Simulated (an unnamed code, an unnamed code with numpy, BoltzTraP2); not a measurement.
# Band extrema and thermoelectric coefficients of CsCuCl2 (invented, alpha-NaFeO2 type), part 2 of 2

Wanted: the gap, valleys, effective masses and constant-relaxation-time transport of CsCuCl2 (invented, alpha-NaFeO2 type).

unnamed code; DFT PBE, scalar-relativistic, plane waves, PAW.

So far, gap on the ground-state mesh (eV): step 2 (a first look on a coarse mesh) 1.21; step 3 (rough relaxation) 1.24; step 4 (relaxing the structure) 1.24; step 5 (tighter thresholds) 1.24; step 7 (effective masses) 1.24.

**8. Transport from the interpolated bands**

The bands are interpolated by star functions and summed on a fine mesh. With rigid bands and one relaxation time τ, the Seebeck coefficient is free of τ and the conductivities scale with it.

This step: DFT PBE, scalar-relativistic, plane waves, PAW (unnamed code with numpy post-processing).

This step gave:

```yaml
hole_density_of_states_mass_at_300_k: 9.94 m_e, all valleys
electron_density_of_states_mass_at_300_k: 0.368 m_e, all valleys; rough where light
gap_used: 1.241 eV
```

Rigid bands, constant relaxation time; rows that the mesh does not resolve are left out; y agrees with x. Transport, by row, the first 40 of 48 rows:

| T (K) | doping (cm^-3, + holes) | mu - E_VBM (eV) | S x (uV/K) | S z (uV/K) | sigma/tau x (1/(Ω m s)) | sigma/tau z (1/(Ω m s)) | kappa_e/tau x (W/(m K s)) | kappa_e/tau z (W/(m K s)) | S² sigma/tau x (W/(m K² s)) | S² sigma/tau z (W/(m K² s)) | R_H, B along z (cm³/C) | Lorenz number (1e-8 V²/K²) | conductivity mass (m_e) | minority/majority carriers | mean S with tau ~ 1/DOS (uV/K) |
| --- | --- | --- | --- | --- | --- | --- | --- | --- | --- | --- | --- | --- | --- | --- | --- |
| 300 | -1.00e21 | 2.01 | -12.9 | -9.2 | 5.04e19 | 3.34e19 | 3.68e14 | 2.41e14 | 8.39e9 | 2.83e9 | -0.00613 | 2.43 | 0.63 | 1.30e-34 | 3.2 |
| 300 | -3.00e20 | 1.64 | -26.5 | -24.6 | 2.00e19 | 1.50e19 | 1.45e14 | 1.08e14 | 1.41e10 | 9.04e9 | -0.0208 | 2.4 | 0.461 | 7.30e-28 | -10.5 |
| 300 | -1.00e20 | 1.443 | -51.7 | -50.4 | 7.50e18 | 5.85e18 | 5.23e13 | 4.06e13 | 2.00e10 | 1.48e10 | -0.0624 | 2.32 | 0.405 | 4.50e-24 | -29.2 |
| 300 | -3.00e19 | 1.329 | -104.8 | -103.6 | 2.38e18 | 1.89e18 | 1.52e13 | 1.20e13 | 2.62e10 | 2.03e10 | -0.208 | 2.12 | 0.381 | 1.20e-21 | -72.8 |
| 300 | -1.00e19 | 1.272 | -178 | -176.4 | 8.07e17 | 6.46e17 | 4.75e12 | 3.79e12 | 2.56e10 | 2.01e10 | -0.624 | 1.96 | 0.374 | 3.40e-20 | -138 |
| 300 | -3.00e18 | 1.23 | -272.9 | -271.1 | 2.43e17 | 1.96e17 | 1.37e12 | 1.10e12 | 1.81e10 | 1.44e10 | -2.08 | 1.88 | 0.372 | 5.80e-19 | -228.1 |
| 300 | -1.00e18 | 1.198 | -364.8 | -363 | 8.11e16 | 6.54e16 | 4.52e11 | 3.61e11 | 1.08e10 | 8.62e9 | -6.25 | 1.85 | 0.371 | 5.90e-18 | -318.4 |
| 300 | -1.00e17 | 1.137 | -562 | -560.2 | 8.12e15 | 6.55e15 | 4.49e10 | 3.59e10 | 2.56e9 | 2.06e9 | -62.5 | 1.84 | 0.371 | 6.30e-16 | -514.8 |
| 300 | 1.00e17 | 0.2319 | 976.3 | 973.7 | 6.11e14 | 1.15e14 | 2.58e9 | 6.75e8 | 5.82e8 | 1.09e8 | 84.3 | 1.46 | 6.32 | 6.30e-16 | 894.1 |
| 300 | 1.00e18 | 0.1724 | 777.9 | 775.3 | 6.11e15 | 1.15e15 | 2.58e10 | 6.75e9 | 3.69e9 | 6.94e8 | 8.43 | 1.46 | 6.32 | 6.30e-18 | 695.7 |
| 300 | 3.00e18 | 0.144 | 683.2 | 680.7 | 1.83e16 | 3.46e15 | 7.74e10 | 2.02e10 | 8.55e9 | 1.60e9 | 2.81 | 1.46 | 6.33 | 7.00e-19 | 601.1 |
| 300 | 1.00e19 | 0.1128 | 579.6 | 577.1 | 6.10e16 | 1.15e16 | 2.58e11 | 6.74e10 | 2.05e10 | 3.84e9 | 0.843 | 1.46 | 6.33 | 6.30e-20 | 497.5 |
| 300 | 3.00e19 | 0.0842 | 485.3 | 483.1 | 1.82e17 | 3.44e16 | 7.71e11 | 2.02e11 | 4.29e10 | 8.02e9 | 0.281 | 1.46 | 6.36 | 6.90e-21 | 403.2 |
| 300 | 1.00e20 | 0.0526 | 382.8 | 381.7 | 6.01e17 | 1.13e17 | 2.54e12 | 6.66e11 | 8.80e10 | 1.64e10 | 0.0845 | 1.46 | 6.43 | 6.10e-22 | 300.7 |
| 300 | 3.00e20 | 0.0227 | 291.6 | 293.4 | 1.75e18 | 3.23e17 | 7.42e12 | 1.94e12 | 1.49e11 | 2.78e10 | 0.0282 | 1.46 | 6.65 | 6.40e-23 | 209.7 |
| 300 | 1.00e21 | -0.013 | 198.1 | 209.1 | 5.28e18 | 9.53e17 | 2.25e13 | 5.85e12 | 2.07e11 | 4.17e10 | 0.00847 | 1.47 | 7.34 | 4.90e-24 | 117.9 |
| 600 | -1.00e21 | 2.003 | -26 | -15.9 | 4.99e19 | 3.26e19 | 7.19e14 | 4.34e14 | 3.38e10 | 8.26e9 | -0.00616 | 2.36 | 0.638 | 4.80e-17 | 6.4 |
| 600 | -3.00e20 | 1.633 | -52.6 | -48.8 | 1.98e19 | 1.47e19 | 2.74e14 | 2.01e14 | 5.46e10 | 3.51e10 | -0.0208 | 2.3 | 0.468 | 2.10e-13 | -22.1 |
| 600 | -1.00e20 | 1.432 | -98.3 | -95.6 | 7.34e18 | 5.69e18 | 9.44e13 | 7.19e13 | 7.09e10 | 5.20e10 | -0.0625 | 2.13 | 0.415 | 3.00e-11 | -60.9 |
| 600 | -3.00e19 | 1.304 | -175.2 | -172.8 | 2.31e18 | 1.82e18 | 2.72e13 | 2.10e13 | 7.09e10 | 5.43e10 | -0.208 | 1.95 | 0.394 | 1.20e-9 | -131.3 |
| 600 | -1.00e19 | 1.227 | -260.6 | -258.3 | 7.81e17 | 6.18e17 | 8.81e12 | 6.84e12 | 5.31e10 | 4.13e10 | -0.625 | 1.87 | 0.388 | 1.60e-8 | -213.3 |
| 600 | -3.00e18 | 1.157 | -360.9 | -358.6 | 2.36e17 | 1.87e17 | 2.61e12 | 2.03e12 | 3.07e10 | 2.40e10 | -2.08 | 1.84 | 0.385 | 2.10e-7 | -312.1 |
| 600 | -1.00e18 | 1.098 | -454.6 | -452.2 | 7.86e16 | 6.24e16 | 8.66e11 | 6.74e11 | 1.62e10 | 1.28e10 | -6.25 | 1.83 | 0.385 | 1.90e-6 | -405.2 |
| 600 | -1.00e17 | 0.9778 | -652.6 | -650.2 | 7.87e15 | 6.25e15 | 8.67e10 | 6.74e10 | 3.35e9 | 2.64e9 | -62.5 | 1.82 | 0.385 | 2.00e-4 | -602.9 |
| 600 | 1.00e17 | 0.5366 | 1040 | 1035 | 3.27e14 | 7.08e13 | 6.74e9 | 4.81e9 | 3.53e8 | 75900000 | 94.6 | 4.21 | 11.7 | 2.00e-4 | -124.8 |
| 600 | 1.00e18 | 0.4176 | 853 | 879.1 | 3.25e15 | 6.96e14 | 1.27e10 | 4.34e9 | 2.37e9 | 5.38e8 | 10.3 | 0.686 | 11.7 | 2.00e-6 | 785.4 |
| 600 | 3.00e18 | 0.3608 | 758.4 | 784.8 | 9.76e15 | 2.09e15 | 3.65e10 | 1.18e10 | 5.61e9 | 1.29e9 | 3.42 | 0.654 | 11.7 | 2.20e-7 | 705.4 |
| 600 | 1.00e19 | 0.2985 | 654.7 | 681.1 | 3.25e16 | 6.96e15 | 1.21e11 | 3.89e10 | 1.39e10 | 3.23e9 | 1.03 | 0.65 | 11.7 | 2.00e-8 | 603.4 |
| 600 | 3.00e19 | 0.2416 | 560 | 586.6 | 9.74e16 | 2.08e16 | 3.62e11 | 1.16e11 | 3.05e10 | 7.17e9 | 0.342 | 0.65 | 11.8 | 2.20e-9 | 508.9 |
| 600 | 1.00e20 | 0.1791 | 456.4 | 483.1 | 3.23e17 | 6.93e16 | 1.20e12 | 3.85e11 | 6.73e10 | 1.62e10 | 0.103 | 0.649 | 11.8 | 2.00e-10 | 405.5 |
| 600 | 3.00e20 | 0.1215 | 362 | 389.1 | 9.57e17 | 2.06e17 | 3.55e12 | 1.14e12 | 1.25e11 | 3.12e10 | 0.0341 | 0.648 | 12 | 2.10e-11 | 311.8 |
| 600 | 1.00e21 | 0.0565 | 258.9 | 287.6 | 3.05e18 | 6.65e17 | 1.12e13 | 3.59e12 | 2.04e11 | 5.50e10 | 0.0102 | 0.643 | 12.5 | 1.80e-12 | 211.2 |
| 900 | -1.00e21 | 1.989 | -40.7 | -19.7 | 4.90e19 | 3.12e19 | 1.07e15 | 5.43e14 | 8.12e10 | 1.21e10 | -0.00622 | 2.3 | 0.655 | 4.50e-11 | 8.3 |
| 900 | -3.00e20 | 1.62 | -77.4 | -71.4 | 1.93e19 | 1.43e19 | 3.82e14 | 2.68e14 | 1.16e11 | 7.26e10 | -0.0209 | 2.17 | 0.479 | 1.80e-8 | -35 |
| 900 | -1.00e20 | 1.411 | -136.7 | -132.3 | 7.13e18 | 5.47e18 | 1.30e14 | 9.56e13 | 1.33e11 | 9.58e10 | -0.0627 | 2 | 0.428 | 7.90e-7 | -89.9 |
| 900 | -3.00e19 | 1.264 | -223.5 | -219.8 | 2.23e18 | 1.74e18 | 3.81e13 | 2.85e13 | 1.11e11 | 8.38e10 | -0.209 | 1.88 | 0.409 | 1.70e-5 | -173.1 |
| 900 | -1.00e19 | 1.162 | -312.8 | -309.1 | 7.53e17 | 5.88e17 | 1.25e13 | 9.41e12 | 7.36e10 | 5.62e10 | -0.627 | 1.83 | 0.404 | 1.90e-4 | -260.6 |
| 900 | -3.00e18 | 1.063 | -414.3 | -410.7 | 2.27e17 | 1.78e17 | 3.78e12 | 2.83e12 | 3.90e10 | 3.00e10 | -2.09 | 1.82 | 0.402 | 0.0023 | -361.5 |
| 900 | -1.00e18 | 0.9777 | -505.9 | -503 | 7.73e16 | 6.05e16 | 1.39e12 | 9.84e11 | 1.98e10 | 1.53e10 | -6.13 | 1.94 | 0.401 | 0.021 | -453.9 |
| 900 | -1.00e17 | 0.8526 | -620.3 | -633.5 | 1.58e16 | 1.22e16 | 8.45e11 | 3.40e11 | 6.07e9 | 4.91e9 | -29.6 | 5.15 | - | 0.51 | -591.6 |

Mean of the diagonal. Table of Seebeck coefficient by p-type doping:

| p-type doping (cm^-3) | 300 K (μV/K) | 600 K (μV/K) | 900 K (μV/K) |
| --- | --- | --- | --- |
| 1.0e17 | 975 | 1038 | -632 |
| 1.0e18 | 777 | 862 | -8.1 |
| 3.0e18 | 682 | 767 | 576 |
| 1.0e19 | 579 | 664 | 663 |
| 3.0e19 | 485 | 569 | 588 |
| 1.0e20 | 382 | 465 | 487 |
| 3.0e20 | 292 | 371 | 392 |
| 1.0e21 | 202 | 268 | 288 |

The density of states has structure finer than the step of the table below, so its rows give means over 0.1 eV, whole bins alone (the curve runs from -1.5 to 2.74 eV). Peaks (eV: height): -0.74: 35.4, -0.60: 59.6, -0.24: 34.4, -0.12: 28.3.

Table of density of states by energy, zero at the valence-band maximum; means over each step:

energy (eV), density of states (states/eV/cell) and a bar:
```
     -0.9        0.0 
     -0.8        3.8 ###
     -0.7       20.1 #################
     -0.6       35.4 ##############################
     -0.5        0.8 #
     -0.4        0.0 
     -0.3        2.6 ##
     -0.2       19.6 #################
     -0.1       16.3 ##############
      0.0        1.5 #
      0.1        0.0 
      0.2        0.0 
      0.3        0.0 
      0.4        0.0 
      0.5        0.0 
      0.6        0.0 
      0.7        0.0 
      0.8        0.0 
      0.9        0.0 
      1.0        0.0 
      1.1        0.0 
      1.2        0.0 
      1.3        0.0 
      1.4        0.1 
      1.5        0.1 
      1.6        0.1 
      1.7        0.2 
      1.8        0.2 
      1.9        0.2 
      2.0        0.3 
      2.1        0.3 
      2.2        0.5 
      2.3        0.6 #
      2.4        0.9 #
      2.5        2.1 ##
      2.6        2.3 ##
```

The hot, lightly doped rows show conduction by both carriers. Its onset is set by the gap, which a semilocal level does not get right.

Settings: bands on 18×18×18 points, 3242 star functions (5 a point), sums on 120×120×120; no shift of the gap.

The thermal density-of-states mass of electrons, 0.37 mₑ, agrees with 0.36 mₑ from the curvature and the valley count.

**9. The same bands in BoltzTraP2**

BoltzTraP2 reads the same dense bands, as an independent check.

This step: DFT PBE, scalar-relativistic, plane waves, PAW; rigid bands, constant relaxation time (BoltzTraP2 26.3.1).

On the command line:

```
$ btp2 -vv -n 2 interpolate -m 3 -e -0.1 -E 0.1 boltztrap.boltztrap
$ btp2 -vv -n 2 integrate interpolation.bt2 300:801:250
```

Run time: 4.1 s. Hardware: 2 threads of Intel Xeon Platinum 8488C (Sapphire Rapids), shared host; peak memory 1.1 GiB.

Resolved: 1.6 or more steps of the interpolation mesh to the thermal or Fermi wavevector, and some 400 points in the thermal shell; interpolated between the rows of .condtens and .halltens to the stated doping; y agrees with x. Transport, by row:

| T (K) | doping (cm^-3, + holes) | mu - E_VBM (eV) | S x (uV/K) | S z (uV/K) | sigma/tau x (1/(Ω m s)) | sigma/tau z (1/(Ω m s)) | kappa_e/tau x (W/(m K s)) | kappa_e/tau z (W/(m K s)) | R_H xyz, B along z (cm³/C) | resolved by the mesh |
| --- | --- | --- | --- | --- | --- | --- | --- | --- | --- | --- |
| 300 | -1.00e21 | 2.01 | -5.9 | -9.4 | 4.99e19 | 3.36e19 | 3.73e14 | 2.39e14 | -0.0062 | yes |
| 300 | -3.00e20 | 1.641 | -33 | -24.2 | 1.94e19 | 1.48e19 | 1.49e14 | 1.08e14 | -0.0214 | yes |
| 300 | -1.00e20 | 1.444 | -54.8 | -49.9 | 7.79e18 | 5.95e18 | 4.97e13 | 4.03e13 | -0.06 | no |
| 300 | -3.00e19 | 1.328 | -104.9 | -102.9 | 2.31e18 | 1.84e18 | 1.54e13 | 1.22e13 | -0.214 | no |
| 300 | -1.00e19 | 1.271 | -173.4 | -171.6 | 8.10e17 | 6.47e17 | 4.72e12 | 3.82e12 | -0.622 | no |
| 300 | -1.00e18 | 1.198 | -364.8 | -357.2 | 8.21e16 | 6.77e16 | 4.25e11 | 3.66e11 | -6.17 | no |
| 300 | 1.00e18 | 0.1727 | 776.2 | 774.5 | 6.15e15 | 1.15e15 | 2.63e10 | 6.80e9 | 8.54 | yes |
| 300 | 1.00e19 | 0.1131 | 578 | 576.4 | 6.14e16 | 1.15e16 | 2.62e11 | 6.79e10 | 0.854 | yes |
| 300 | 3.00e19 | 0.0845 | 483.7 | 482.5 | 1.83e17 | 3.43e16 | 7.85e11 | 2.03e11 | 0.285 | yes |
| 300 | 1.00e20 | 0.0528 | 381.4 | 381.2 | 6.04e17 | 1.12e17 | 2.59e12 | 6.69e11 | 0.0855 | yes |
| 300 | 3.00e20 | 0.0229 | 290.4 | 293.1 | 1.75e18 | 3.22e17 | 7.52e12 | 1.95e12 | 0.0285 | yes |
| 300 | 1.00e21 | -0.0128 | 197.4 | 209.2 | 5.29e18 | 9.51e17 | 2.26e13 | 5.84e12 | 0.00853 | yes |
| 550 | -1.00e21 | 2.005 | -23.2 | -14.7 | 5.00e19 | 3.28e19 | 6.65e14 | 4.08e14 | -0.00616 | yes |
| 550 | -3.00e20 | 1.635 | -48.7 | -44.3 | 1.97e19 | 1.47e19 | 2.54e14 | 1.87e14 | -0.0209 | yes |
| 550 | -1.00e20 | 1.434 | -91.5 | -88.7 | 7.44e18 | 5.75e18 | 8.69e13 | 6.68e13 | -0.062 | yes |
| 550 | -3.00e19 | 1.309 | -166 | -163.7 | 2.30e18 | 1.82e18 | 2.56e13 | 1.98e13 | -0.21 | no |
| 550 | -1.00e19 | 1.235 | -248.8 | -246.2 | 7.81e17 | 6.20e17 | 8.27e12 | 6.48e12 | -0.629 | yes |
| 550 | -1.00e18 | 1.116 | -442 | -438.5 | 7.89e16 | 6.31e16 | 8.05e11 | 6.39e11 | -6.27 | yes |
| 550 | 1.00e18 | 0.3753 | 846 | 871.6 | 3.55e15 | 7.38e14 | 1.39e10 | 4.37e9 | 10.1 | yes |
| 550 | 1.00e19 | 0.2662 | 647.6 | 673.3 | 3.55e16 | 7.38e15 | 1.39e11 | 4.37e10 | 1.01 | yes |
| 550 | 3.00e19 | 0.214 | 553 | 578.7 | 1.06e17 | 2.21e16 | 4.15e11 | 1.31e11 | 0.335 | yes |
| 550 | 1.00e20 | 0.1567 | 449.4 | 475.4 | 3.52e17 | 7.34e16 | 1.38e12 | 4.33e11 | 0.1 | yes |
| 550 | 3.00e20 | 0.1038 | 355.2 | 381.8 | 1.04e18 | 2.18e17 | 4.06e12 | 1.28e12 | 0.0334 | yes |
| 550 | 1.00e21 | 0.0439 | 252.8 | 281.4 | 3.30e18 | 7.00e17 | 1.28e13 | 4.00e12 | 0.00991 | yes |
| 800 | -1.00e21 | 1.995 | -35.6 | -18.2 | 4.94e19 | 3.17e19 | 9.53e14 | 5.16e14 | -0.00619 | yes |
| 800 | -3.00e20 | 1.625 | -69.2 | -64 | 1.94e19 | 1.44e19 | 3.49e14 | 2.50e14 | -0.0209 | yes |
| 800 | -1.00e20 | 1.419 | -124.8 | -121 | 7.23e18 | 5.55e18 | 1.18e14 | 8.80e13 | -0.0625 | yes |
| 800 | -3.00e19 | 1.279 | -209.5 | -206 | 2.25e18 | 1.76e18 | 3.46e13 | 2.62e13 | -0.209 | yes |
| 800 | -1.00e19 | 1.185 | -297.4 | -293.9 | 7.60e17 | 5.96e17 | 1.14e13 | 8.68e12 | -0.628 | yes |
| 800 | -1.00e18 | 1.018 | -492.3 | -488.7 | 7.66e16 | 6.04e16 | 1.14e12 | 8.69e11 | -6.27 | yes |
| 800 | 1.00e18 | 0.5903 | 755 | 554.3 | 2.60e15 | 6.94e14 | 4.30e11 | 3.01e11 | -1.04 | yes |
| 800 | 1.00e19 | 0.4317 | 670.3 | 693.8 | 2.43e16 | 5.70e15 | 1.23e11 | 6.08e10 | 1.15 | yes |
| 800 | 3.00e19 | 0.3559 | 576.7 | 602.8 | 7.29e16 | 1.70e16 | 2.50e11 | 8.66e10 | 0.388 | yes |
| 800 | 1.00e20 | 0.2726 | 473 | 499.5 | 2.42e17 | 5.67e16 | 7.85e11 | 2.52e11 | 0.117 | yes |
| 800 | 3.00e20 | 0.1962 | 378.2 | 404.9 | 7.19e17 | 1.69e17 | 2.32e12 | 7.38e11 | 0.0388 | yes |
| 800 | 1.00e21 | 0.1106 | 274 | 301.2 | 2.31e18 | 5.51e17 | 7.44e12 | 2.36e12 | 0.0116 | yes |

Where its mesh resolves the carriers it lies within 5 µV/K of the own sums, in the mean over directions.

**10. Outcome**

* gap: 1.241 eV, indirect
* valence-band maximum: T
* conduction-band minimum: Γ
* electron masses (mₑ): 0.335, 0.335, 0.408
* hole masses along [100], from the top branch down (mₑ): 3.73, 1.15
* hole masses along [001], from the top branch down (mₑ): 6.83, 6.83
* Seebeck coefficient at 300 K, n-type 1e19 cm⁻³ (x, y, z): -178, -178, -176 µV/K
* Seebeck coefficient at 300 K, p-type 1e19 cm⁻³ (x, y, z): 580, 580, 577 µV/K

What this shows: CsCuCl2 (invented, alpha-NaFeO2 type) has an indirect gap of 1.24 eV at this level, from T to Γ, with conductivity masses of 0.36 mₑ (from the curvature) for electrons and 6.3 mₑ (thermal average) for holes. The valence top is 2-fold degenerate, so holes have several branches whose masses depend on direction. At 1e20 cm⁻³ and 300 K the power factor over τ is larger for holes, by a factor of 3.5; equal relaxation times are assumed, which favours heavy bands. At low doping and high temperature, carriers excited across this gap cut the Seebeck coefficient and raise the Lorenz number. BoltzTraP2 and the finer own interpolation differ by 1 µV/K in the median over 8 shared points, 5 at most. Between 1e17 and 1e18 cm⁻³ the Seebeck coefficient of holes falls by 198 µV/K, the (k/e) ln 10 = 198 µV/K a decade of a non-degenerate gas. At 300 K and 1e18 cm⁻³ the holes give a Lorenz number of 1.46e-8 V²/K², against 1.86e-8 for one parabolic band: bands that are flat along one direction or narrow against kT pull it down (1.49e-8 in two dimensions). Holes this heavy tend to trap themselves as small polarons, for which band transport fails. Semilocal functionals usually give gaps that are too small, and light masses that are too light along with them. Spin–orbit coupling is left out, which can shift and split bands of the heavier elements. The structure was built on a prototype and is not known to exist; its stability against other structures was not tested. The strained cells run in the unnamed code gave a negative elastic constant or turned metallic, so no strain derivatives are taken from them. A zone-centre mode is imaginary: this structure is unstable and would distort. An elastic constant combination is negative: this structure is mechanically unstable.

[Launcher and loader lines and one remark on files are left out of these logs.]

[Logs are printed without paths, hosts, clocks, repeated set-up lines and the standing remarks that a program may print on its own settings, such as how far it seeks lower states.]

[Hosts, paths, dates, database ids (printed as entryN), source tags and the programs' standing remarks are cut or masked in the printed files.]
